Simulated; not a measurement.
**ZnGaMo in the AlB2 type: phonon-mediated transition temperature**

What Tc do the phonons of ZnGaMo in the AlB2 type give, and how does it depend on μ*? The cell shown first is a relaxed one, from steps not shown here.

Program: an electronic-structure code. Level of theory: DFT PBEsol, scalar-relativistic, plane waves, PAW; PAW set soft_1. Results are calculated unless marked as measured.

The structure was built from a prototype and need not be the compound's stable phase.

## (1) The cell after earlier relaxation steps

The structure is hexagonal, space group P-6m2 (No. 187). The conventional cell has a = 4.272 Å, b = 4.272 Å, c = 2.711 Å, α = 90.00°, β = 90.00°, γ = 120.00°. Nearest to Mo lie 2 Mo at 2.71 Å and 6 Ga at 2.81 Å and 6 Zn at 2.81 Å. Ga has 3 Zn at 2.47 Å and 2 Ga at 2.71 Å and 6 Mo at 2.81 Å nearest. Zn has 3 Ga at 2.47 Å and 2 Zn at 2.71 Å and 6 Mo at 2.81 Å nearest. Farther neighbours are not listed.

## (2) Coupling and resistivity: q 3×3×3, k 6×6×9, scattering 8×8×12

The run that gives the couplings also evaluates McMillan's and Allen and Dynes's formulas and, where asked, the Eliashberg equations, over a range of μ*.

File input.yaml:

```yaml
crystal:
  lattice:
    - [4.2722520558, 3.2357e-06, 0.0]
    - [-2.1361288301, 3.6998771939, 0.0]
    - [0.0, 0.0, 2.711051166]
  atoms:
    - { symbol: Mo, position: [0.0, 0.0, 0.0] }
    - { symbol: Ga, position: [0.3333333333, 0.6666666667, 0.5] }
    - { symbol: Zn, position: [0.6666666667, 0.3333333333, 0.5] }
kpoints:
  mp_grid: { grid: [6, 6, 9] }
hamiltonian:
  xc: pbesol
  pseudopotentials: { kind: paw, paw: { folder: soft_1 }, xc_functional: pbe }
scf:
  occupations: { method: methfessel_paxton, width: 0.2 }
output:
  eigenvalues: true
phonons:
  method: dfpt
  qmesh: [3, 3, 3]
  temperatures: { t_max: 1000, t_step: 50 }
  qpath:
    path:
      - [[0.0, 0.0, 0.0], [0.5, 0.0, 0.0], [0.33333333, 0.33333333, 0.0], [0.0, 0.0, 0.0], [0.0, 0.0, 0.5], [0.5, 0.0, 0.5], [0.33333333, 0.33333333, 0.5], [0.0, 0.0, 0.5]]
      - [[0.5, 0.0, 0.5], [0.5, 0.0, 0.0]]
      - [[0.33333333, 0.33333333, 0.5], [0.33333333, 0.33333333, 0.0]]
    npoints: 10
  electrical_resistivity:
    mesh: [8, 8, 12]
    temperatures: [20.0, 50.0, 77.0, 100.0, 150.0, 200.0, 300.0, 400.0, 600.0, 800.0]
  superconductivity: { mesh: [8, 8, 12] }
```

Started as:

```sh
dft run input.yaml --threads 4 --pin off --max-ram 12288MiB --backend cpu --events-out ev --progress --plain --runs-dir out
```

Numbers of over 12 decimals in the logs are rounded to 6 here.

Log:

```text
Engine: dft, aarch64-unknown-linux-gnu
Pseudopotentials: kind: paw
Pseudopotential: Mo, paw, valence charge 14, recommended cutoff 420 eV (normal), soft_1/Mo.paw
Pseudopotential: Ga, paw, valence charge 13, recommended cutoff 420 eV (normal), soft_1/Ga.paw
Pseudopotential: Zn, paw, valence charge 12, recommended cutoff 420 eV (normal), soft_1/Zn.paw
Functional definition: PBEsol
  exchange = pbesol_x
  correlation = pbesol_c
Crystal: 3 atoms, lattice volume = 42.853 Å³
Basis set: ecut = 420 eV, 843 PW (Γ), exchange–correlation on 60×60×40 points (8 copies of the dense FFT grid, shifted against one another)
Bands: 24, of which v1, the nominal top of the filled ones, is band 20 counted from 1 (19 counted from 0)
Symmetry: 12 space group operations
k-points: 35 of 324 (time reversal used)
Non-local potential: Mo, projectors of the file, l = 0: 3, l = 1: 2, l = 2: 2, l = 3: 1
Non-local potential: Ga, projectors of the file, l = 0: 2, l = 1: 2, l = 2: 3, l = 3: 1
Non-local potential: Zn, projectors of the file, l = 0: 2, l = 1: 2, l = 2: 3, l = 3: 1
PAW form: soft (Blöchl's): semilocal exchange-correlation on the pseudo side does not see the compensation charge
PAW frozen core: Mo, regenerated for the run's functional, and the local potential with it (the file was generated under x = pbe(κ = 0.804, μ = 0.219515), c = pbe(β = 0.066725))
PAW frozen core: Ga, regenerated for the run's functional, and the local potential with it (the file was generated under x = pbe(κ = 0.804, μ = 0.219515), c = pbe(β = 0.066725))
PAW frozen core: Zn, regenerated for the run's functional, and the local potential with it (the file was generated under x = pbe(κ = 0.804, μ = 0.219515), c = pbe(β = 0.066725))
PAW one-centre angular grid: Mo, 590 points (default); XC on 64 Gauss nodes
PAW one-centre angular grid: Ga, 590 points (default); XC on 64 Gauss nodes
PAW one-centre angular grid: Zn, 590 points (default); XC on 64 Gauss nodes
Initial density: superposition of atomic densities (chi_scale 0.1, normalization cell, long waves kept (reshape's long-wave potential 0.00 eV rms))
Initial wavefunctions: pseudopotential atomic-orbital guess
Functional: x = pbesol(κ = 0.804, μ = 0.123457), c = pbesol(β = 0.046)
SCF iter   1: F=—  HF=-11923.101988 eV  |F-HF|=—  |Δ(HF+E_count)|=         —  Δρ=9.97e-2  dr2=6.58e0  ethr=3.10e-3  ⟨swp⟩=5.1  Hψ=3715  notcnv=0
preconditioner: auto → none  [metal: Δε(μ)=0.038 eV  Ē_g=16.034 eV  σ=0.200 eV  W_gap=0.16  n_scr=8 (ndim 8)  ℏωp=34.5 eV  f_vac=0.000  D(μ)=2.59/eV (n_scr^D=26)  sad-step TF]
SCF iter   2: F=—  HF=-11922.251806 eV  |F-HF|=—  |Δ(HF+E_count)|=   8.50e-1  S|Δr|=    0.00e0  Δρ=6.83e-2  dr2=3.28e0  ethr=3.10e-3  ⟨swp⟩=2.5  Hψ=1664  notcnv=0  defer=1
SCF iter   3: F=—  HF=-11921.665792 eV  |F-HF|=—  |Δ(HF+E_count)|=   5.86e-1  S|Δr|=    0.00e0  Δρ=3.62e-2  dr2=3.25e-1  ethr=3.10e-3  ⟨swp⟩=2.9  Hψ=1808  notcnv=0  defer=1
SCF iter   4: F=—  HF=-11921.522738 eV  |F-HF|=—  |Δ(HF+E_count)|=   1.43e-1  S|Δr|=    0.00e0  Δρ=4.93e-3  dr2=4.96e-3  ethr=8.33e-4  ⟨swp⟩=2.0  Hψ=1816  notcnv=0  defer=3
SCF iter   5: F=—  HF=-11921.523618 eV  |F-HF|=—  |Δ(HF+E_count)|=   8.79e-4  S|Δr|=    0.00e0  Δρ=9.45e-4  dr2=3.05e-4  ethr=1.27e-5  ⟨swp⟩=2.1  Hψ=1463  notcnv=0  defer=3
SCF iter   6: F=—  HF=-11921.523717 eV  |F-HF|=—  |Δ(HF+E_count)|=   9.98e-5  S|Δr|=    0.00e0  Δρ=6.31e-4  dr2=9.19e-5  ethr=7.81e-7  ⟨swp⟩=2.0  Hψ=1377  notcnv=0  defer=3
SCF iter   7: F=—  HF=-11921.523693 eV  |F-HF|=—  |Δ(HF+E_count)|=   2.43e-5  S|Δr|=    0.00e0  Δρ=9.02e-5  dr2=1.73e-6  ethr=2.36e-7  ⟨swp⟩=2.1  Hψ=1343  notcnv=0  defer=3
SCF iter   8: F=—  HF=-11921.523694 eV  |F-HF|=—  |Δ(HF+E_count)|=   1.02e-6  S|Δr|=    0.00e0  Δρ=1.57e-5  dr2=4.54e-8  ethr=4.44e-9  ⟨swp⟩=2.0  Hψ=1381  notcnv=0  defer=3
SCF iter   9: F=—  HF=-11921.523694 eV  |F-HF|=—  |Δ(HF+E_count)|=   6.90e-9  S|Δr|=    0.00e0  Δρ=2.33e-6  dr2=1.24e-9  ethr=1.16e-10  ⟨swp⟩=2.7  Hψ=1490  notcnv=0  defer=3
SCF iter  10: F=—  HF=-11921.523694 eV  |F-HF|=—  |Δ(HF+E_count)|=  3.46e-10  S|Δr|=    0.00e0  Δρ=3.34e-7  dr2=6.46e-11  ethr=3.19e-12  ⟨swp⟩=2.2  Hψ=1272  notcnv=0  defer=3
[...]
SCF 1 converged in 11 iterations: F = -11921.523694 eV  dr2 = 1.44e-12
  greatest PAW one-centre occupation: 0.999 electrons in one spin orbital (limit 2), on the Mo atom at site 0 (counted from 0), in its partial waves of l = 0
phonons: the bands overlap, so this run is a metal and interpolates without the dipole-dipole term. If the crystal is really an insulator or semiconductor, its LO-TO splitting is missing
NSCF: frozen V_eff on 35 k-points
NSCF: frozen V_eff on 100 k-points
DFPT response loops at q = (0, 0, 0) (fractional): preconditioner auto → Kerker (q_TF=auto, 2.686 Å⁻¹) (partly filled bands, converged f_vac=0.000); β = 1.00, the filter's whole step (`scf.mixing.beta` (0.50) is not read by the response loops under this deck's `scf.mixing.preconditioner`; to damp them name `kerker` or `kerker_dos`, under which they read `scf.mixing.beta`, and type it under 1.00, their step now; both keys bind the ground state too); Broyden in place of MSR1
NSCF: frozen V_eff on 360 k-points
DFPT response loops at q = (0, 0, 0.333333) (fractional): mixed as the last ones told, above
NSCF: frozen V_eff on 360 k-points
[...]
Hall coefficient in a weak field at 77 K (a third of the trace): 7.356e-12 m³/C (how far it moves between the two finest meshes is not known); by each state's relaxation time: 8.654e-12 m³/C; by a constant relaxation time: 1.772e-10 m³/C
  mean free path at 100 K (of a tensor a third of its trace): 39.3 nm by what each carries, 34.8 by the Fermi surface alone
  Hall coefficient in a weak field at 100 K (a third of the trace): 2.188e-11 m³/C (how far it moves between the two finest meshes is not known); by each state's relaxation time: 2.148e-11 m³/C; by a constant relaxation time: 1.775e-10 m³/C
  mean free path at 150 K (of a tensor a third of its trace): 20.1 nm by what each carries, 18.4 by the Fermi surface alone
  Hall coefficient in a weak field at 150 K (a third of the trace): 3.414e-11 m³/C (how far it moves between the two finest meshes is not known); by each state's relaxation time: 3.221e-11 m³/C; by a constant relaxation time: 1.778e-10 m³/C
  mean free path at 200 K (of a tensor a third of its trace): 13.7 nm by what each carries, 12.7 by the Fermi surface alone
  Hall coefficient in a weak field at 200 K (a third of the trace): 3.792e-11 m³/C (how far it moves between the two finest meshes is not known); by each state's relaxation time: 3.552e-11 m³/C; by a constant relaxation time: 1.777e-10 m³/C
  mean free path at 300 K (of a tensor a third of its trace): 8.50 nm by what each carries, 7.92 by the Fermi surface alone
  Hall coefficient in a weak field at 300 K (a third of the trace): 3.994e-11 m³/C (how far it moves between the two finest meshes is not known); by each state's relaxation time: 3.722e-11 m³/C; by a constant relaxation time: 1.767e-10 m³/C
  mean free path at 400 K (of a tensor a third of its trace): 6.18 nm by what each carries, 5.77 by the Fermi surface alone
  Hall coefficient in a weak field at 400 K (a third of the trace): 4.012e-11 m³/C (how far it moves between the two finest meshes is not known); by each state's relaxation time: 3.738e-11 m³/C; by a constant relaxation time: 1.750e-10 m³/C
  mean free path at 600 K (of a tensor a third of its trace): 3.98 nm by what each carries, 3.73 by the Fermi surface alone
  Hall coefficient in a weak field at 600 K (a third of the trace): 4.024e-11 m³/C (how far it moves between the two finest meshes is not known); by each state's relaxation time: 3.759e-11 m³/C; by a constant relaxation time: 1.699e-10 m³/C
  mean free path at 800 K (of a tensor a third of its trace): 2.92 nm by what each carries, 2.74 by the Fermi surface alone
  Hall coefficient in a weak field at 800 K (a third of the trace): 4.116e-11 m³/C (how far it moves between the two finest meshes is not known); by each state's relaxation time: 3.853e-11 m³/C; by a constant relaxation time: 1.634e-10 m³/C
  the resistivity times a path that all electrons share, by the Fermi surface of the deck's mesh alone (a third of the trace): 1.323e-15 Ω·m²
  not converged in the mesh (λ; λ_tr; the resistivity at 20 K by 20.19 %; the resistivity at 50 K by 11.59 %; the resistivity at 77 K by 17.49 %; the resistivity at 100 K by 20.76 %; the resistivity at 150 K by 24.09 %; the resistivity at 200 K by 25.49 %; the resistivity at 300 K by 27.09 %; the resistivity at 400 K by 27.91 %; the resistivity at 600 K by 27.71 %; the resistivity at 800 K by 26.68 %): between neighb [...]
  vibrations of 27 cells: unjudged by the run; compare a larger repeat
  the changes of the potential over all sites missed a rigid shift's by 0.00 % (the site terms' by 0.01 %)
  at the force constants' own smearing the fine mesh and the k-points of their solves give squared frequencies that differ by 14.2 % of the larger at the most, at (0.3333, 0.3333, 0)
--- Superconductivity: potentials and phonons of a 3×3×3 supercell ---
           mesh         λ    ħω_log (meV)  μ* declared at (meV)
         8×8×12    0.2878          17.264               19.073
          4×4×6    0.3227          17.582               19.344
  λ by the species' shares of the modes' patterns: Mo 0.1159, Ga 0.0785, Zn 0.0935
  with the Fermi level up to 33.6 meV (the hardest mode) off, states and modes as they are: density of states 0.7083 to 0.7570 /eV of one spin and cell, λ 0.2732 to 0.2967
  transition temperature on the deck's mesh (K), isotropic and anisotropic, restricted to the Fermi surface (FSR) and over the full bandwidth (FBW), and the last with the density of states resolved in a narrower window:
        μ*   McMillan   Allen–Dynes      iso. FSR      iso. FBW    aniso. FSR    aniso. FBW  narrow window
      0.08      0.165         0.166         0.156         0.155         0.503         0.502          0.502
      0.10      0.063         0.064    none_found    none_found         0.301         0.301          0.301
      0.12      0.018         0.018    none_found    none_found         0.171         0.171          0.171
      0.13      0.008         0.008    none_found    none_found         0.126         0.126          0.126
      0.14      0.003         0.003    none_found    none_found    none_found    none_found     none_found
      0.16      0.000         0.000    none_found    none_found    none_found    none_found     none_found
      0.20      0.000         0.000    none_found    none_found    none_found    none_found     none_found
  none_found: no transition down to 0.1 K
  isotope coefficients −∂ln Tc/∂ln M under μ* = 0.13, the force constants as they are, of the isotropic transitions restricted to the Fermi surface and over the full bandwidth: Mo - and -, Ga - and -, Zn - and -
  gaps at the Fermi level over the full bandwidth under μ* = 0.1, 0.075 K: 0.007 to 0.120 meV
  gaps at the Fermi level over the full bandwidth under μ* = 0.13, 0.031 K: 0.001 to 0.051 meV
  not converged in the mesh (λ, the transition temperature): between neighbouring meshes, the two finest first, λ moves by 12.13 % and the anisotropic transition temperature over the full bandwidth at μ* = 0.13 by 227.30 %; converged means that the two finest part by at most 2.00 % and 5.00 %
  vibrations of 27 cells: unjudged by the run; compare a larger repeat
  the changes of the potential over all sites missed a rigid shift's by 0.00 % (the site terms' by 0.01 %)
  at the force constants' own smearing the fine mesh and the k-points of their solves give squared frequencies that differ by 14.2 % of the larger at the most, at (0.3333, 0.3333, 0)
[key lines of the parts left out:]
SCF converged after 11 iterations
Free energy (F): -11921.523694 eV
Fermi energy:    15.880598 eV
```

It took 13 min on 4 threads of Arm Neoverse V2, shared host; peak memory 5.4 GiB; 52 min of CPU time.

Reading the cycles: dr2 is the Hartree energy of the density residual (eV), the measure of convergence; HF is the Harris–Foulkes estimate of the energy, which meets the free energy F at convergence.

This step gave:

| Quantity | Value |
| --- | --- |
| volume per atom | 14.28 Å³/atom |
| metallic on mesh | yes |
| gap on the k-mesh | 0 eV |
| zero point energy | 0.09257 eV/cell |
| share of imaginary modes in the plain interpolation between solved wavevectors | 0 |
| highest frequency, solved or plainly interpolated | 270.3 cm⁻¹ |
| Debye temperature (second moment) | 326 K |
| resistivity at 300 K | 17.15 μΩ cm, mean of the axes |
| coupling constant λ | 0.2878 |
| density of states at the Fermi level | 0.7309 states/eV a spin and cell |
| log mean phonon energy ħω_log | 17.26 meV |
| transport coupling constant λ_tr | 0.3585, 0.3585, 0.2924 (xx, yy, zz) |
| Drude plasma energy | 3.996, 3.996, 6.032 eV (xx, yy, zz) |
| resistivity times mean free path | 16.11, 16.11, 7.474 × 10⁻¹⁶ Ω m² (xx, yy, zz) |
| second-moment phonon energy ħω₂ | 19.07 meV |

An empty cell: under 1 mK by a formula, or no transition down to the floor of the Eliashberg search. Transition temperatures:

```csv
μ*,McMillan Tc (K),Allen–Dynes Tc (K),isotropic Fermi-surface Tc (K),isotropic full bandwidth Tc (K),anisotropic Fermi-surface Tc (K),anisotropic full bandwidth Tc (K),anisotropic narrow window Tc (K)
0.08,0.165,0.166,0.156,0.155,0.503,0.502,0.502
0.1,0.0631,0.0637,-,-,0.301,0.301,0.301
0.12,0.0178,0.0179,-,-,0.171,0.171,0.171
0.13,0.00797,0.00803,-,-,0.126,0.126,0.126
0.14,0.00307,0.00309,-,-,-,-,-
0.16,-,-,-,-,-,-,-
0.2,-,-,-,-,-,-,-
```

The Eliashberg function α²F has structure finer than the step of the table below, so its rows give means over 1 meV, whole bins alone (the curve runs from 0.131 to 33.5 meV). Peaks (meV: height): α²F 15.9: 0.255, 19.0: 0.164, 20.4: 0.200, 23.5: 0.220, 24.6: 0.194, 27.5: 0.104, 32.4: 0.127; α²F tr 16.7: 0.241, 20.4: 0.184, 23.5: 0.223, 24.6: 0.197, 30.1: 0.0914, 32.4: 0.185.

The Eliashberg function α²F by phonon energy; means over each step:

```csv
phonon energy (meV),α²F,α²F tr
2,0,0
3,9.8e-5,1.1e-5
4,4.2e-4,1.7e-4
5,0.00136,7.2e-4
6,0.00267,0.00196
7,0.00494,0.00478
8,0.0105,0.0139
9,0.0220,0.0351
10,0.0422,0.0735
11,0.0581,0.0988
12,0.0881,0.146
13,0.101,0.146
14,0.135,0.157
15,0.199,0.184
16,0.221,0.225
17,0.137,0.200
18,0.129,0.160
19,0.144,0.152
20,0.163,0.157
21,0.143,0.142
22,0.117,0.123
23,0.163,0.165
24,0.184,0.187
25,0.0973,0.103
26,0.0588,0.0561
27,0.0767,0.0475
28,0.0432,0.0333
29,0.0536,0.0695
30,0.0604,0.0797
31,0.0507,0.0502
32,0.0629,0.0826
```

The Eliashberg function α²F has structure finer than the step of the table below, so its rows give means over 1 meV, whole bins alone (the curve runs from 0.131 to 33.5 meV). Peaks (meV: height): α²F 15.9: 0.255, 20.4: 0.200, 23.5: 0.220, 24.6: 0.194; Mo 15.9: 0.0843, 23.5: 0.17, 24.6: 0.146, 27.5: 0.0574; Ga 14.3: 0.0505, 19.0: 0.0626, 20.4: 0.0796, 32.4: 0.056; Zn 15.9: 0.124, 20.4: 0.0471, 30.9: 0.037, 32.4: 0.0588.

The Eliashberg function α²F by phonon energy; means over each step:

```csv
phonon energy (meV),α²F,Mo,Ga,Zn
2,0,0,0,0
3,9.8e-5,3.5e-5,1.1e-5,1.1e-5
4,4.2e-4,1.9e-4,1.4e-4,1.4e-4
5,0.00136,5.6e-4,4.0e-4,3.8e-4
6,0.00267,0.00110,7.8e-4,7.6e-4
7,0.00494,0.00207,0.00144,0.00146
8,0.0105,0.00464,0.00287,0.00305
9,0.0220,0.0101,0.00568,0.00617
10,0.0422,0.0201,0.0107,0.0115
11,0.0581,0.0208,0.0175,0.0198
12,0.0881,0.0229,0.0243,0.0409
13,0.101,0.0247,0.0288,0.0474
14,0.135,0.0293,0.0424,0.0637
15,0.199,0.0601,0.0409,0.0983
16,0.221,0.0763,0.0439,0.101
17,0.137,0.0565,0.0361,0.0441
18,0.129,0.0557,0.0400,0.0336
19,0.144,0.0603,0.0532,0.0308
20,0.163,0.0618,0.0650,0.0363
21,0.143,0.0674,0.0450,0.0306
22,0.117,0.0703,0.0267,0.0203
23,0.163,0.114,0.0276,0.0223
24,0.184,0.137,0.0236,0.0225
25,0.0973,0.0692,0.0152,0.0128
26,0.0588,0.0344,0.0163,0.00816
27,0.0767,0.0428,0.0237,0.0102
28,0.0432,0.0188,0.0141,0.0104
29,0.0536,0.00731,0.0226,0.0237
30,0.0604,0.00741,0.0257,0.0272
31,0.0507,0.00328,0.0232,0.0242
32,0.0629,0.00586,0.0277,0.0293
```

Anisotropic full-bandwidth solution, weighted at the Fermi level. Gaps:

```csv
mu*,T (K),mean gap (meV),5 % (meV),95 % (meV),mean Z
0.1,0.0752,0.0329,0.00898,0.0538,1.29
0.1,0.15,0.0307,0.00845,0.0503,1.29
0.1,0.226,0.0243,0.00673,0.0396,1.29
0.1,0.271,0.0161,0.00451,0.0263,1.29
0.13,0.0315,0.0126,0.00166,0.0222,1.29
0.13,0.063,0.0118,0.00159,0.0208,1.29
0.13,0.0945,0.00935,0.00128,0.0164,1.29
0.13,0.113,0.0062,8.67e-4,0.0108,1.29
```

Share of the Fermi-level states against lambda of a state:

```csv
lambda of a state,share of the Fermi-level states
0.169,0.414
0.245,0.0277
0.321,0.201
0.398,0.302
0.474,0.0536
0.550,3.0e-4
0.626,0
0.703,0
0.779,0
0.855,0
0.932,0
1.010,0
1.080,0
1.160,0
1.240,0
1.310,0
1.390,0
1.470,0
1.540,0
1.620,0
1.690,0
1.770,2.0e-4
1.850,8.0e-4
1.920,8.0e-4
```

## (3) Outcome

```yaml
meshes: q 3×3×3, k 6×6×9, scattering 8×8×12
coupling_constant_lambda: 0.288
log_mean_phonon_energy_omega_log: 17.3 meV
allen_dynes_tc_at_mu_star_0p1: 0.0637 K
allen_dynes_tc_at_mu_star_0p13: 0.00803 K
anisotropic_eliashberg_tc_at_mu_star_0p1: 0.301 K
anisotropic_eliashberg_tc_at_mu_star_0p13: 0.126 K
```

**Reading.** In the last run (PBEsol, q 3×3×3, k 6×6×9, scattering 8×8×12), with λ = 0.29 and ħω_log = 17.3 meV, Tc at μ* = 0.13 is 0.0080 K by McMillan's formula, 0.0080 K by Allen and Dynes's and 0.13 K by the anisotropic Eliashberg equations. The Allen–Dynes value of 0.064 K at μ* = 0.10 falls under a millikelvin at 0.16. The mean gap at a quarter of Tc gives 2Δ/k_B Tc = 2.32, against 3.53 in weak-coupling theory. The gap spreads from 0.0017 to 0.022 meV over nine tenths of the Fermi surface. By the run's own test λ is not converged in the fine mesh: it moves by 12 % between the two finest. The run's transport test calls it not converged in the mesh; ρ(300 K) moves by 27 % in the component that moves most. These meshes are coarse. The structure is a hand-built model. The compound is a prototype filled by a generator; whether it can be made, and whether it orders so, was not tested. μ* is a typed number, phonons are harmonic, and spin fluctuations are left out; at μ* = 0.13 McMillan's formula turns 1 % in λ into about 17 % in Tc.

[Logs are printed without paths, hosts, clocks, repeated set-up lines and the standing remarks that a program may print on its own settings, such as how far it seeks lower states.]

[Hosts, paths, dates, database ids (printed as entryN), source tags and the programs' standing remarks are cut or masked in the printed files.]
